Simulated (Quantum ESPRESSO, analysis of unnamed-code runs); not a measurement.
Computed results, one entry a study. Some values are withheld and marked by numbers in brackets.

### KCl (Fm-3m):P_Cl (−2), modes by finite differences (Quantum ESPRESSO)

The cell holds 64 atoms: 32 K, 31 Cl and 1 P. Cell: a = 12.704 Å, b = 12.704 Å, c = 12.704 Å, α = 90.0°, β = 90.0°, γ = 90.0°. It derives from KCl. Nearest the centre at fractional (0.250, 0.500, 0.500): P31 at 0.01 Å, K57 at 3.03 Å, K28 at 3.03 Å, K19 at 3.03 Å, K27 at 3.03 Å, K12 at 3.03 Å, K25 at 3.04 Å, Cl53 at 4.66 Å. The cell carries charge −2.

- method: Quantum ESPRESSO plane-wave DFT, PBE, GBRV 1.5 PBE potentials; relaxation of all atoms of a defect supercell at fixed charge in a uniform background (and 2 further levels or steps)
- program: Quantum ESPRESSO 7.5 and analysis of the unnamed code runs 0.2.0
- settings of one run: cutoff 612.256 eV, 264 bands, valence K: 9.0, Cl: 7.0, P: 5.0 e, potential kinds K: us, Cl: us, P: us
- cost: 43 runs, 3 h in all on 4 MPI ranks of Arm Neoverse V2, shared host (the runs of this entry)
- notes: The cell carries charge −2 in a uniform background. The program’s warnings: negative rho. Limits: harmonic modes at zero temperature, one cell at the zone centre, and PBE’s own bond lengths, which move frequencies by a few per cent; hydrogen in a bridge or a short hydrogen bond is strongly anharmonic, and modes on the outer displaced atoms depend on the cut.
- atoms displaced: 7
- highest modes: [2]
- highest mode lies on: [1]

Q: Give the missing entries.

[1] highest mode lies on (K32PCl31 (P_Cl)): P31, share 0.71. The highest mode lies at 220 cm⁻¹, with a share of 0.71 on P31.
[2] highest modes (K32PCl31 (P_Cl)): 220 (3 modes), 159, 140 (2 modes), 104 (4 modes) cm⁻¹. The highest mode lies at 220 cm⁻¹, with a share of 0.71 on P31.

[Hosts, paths, dates, database ids (printed as entryN), source tags and the programs' standing remarks are cut or masked in the printed files.]
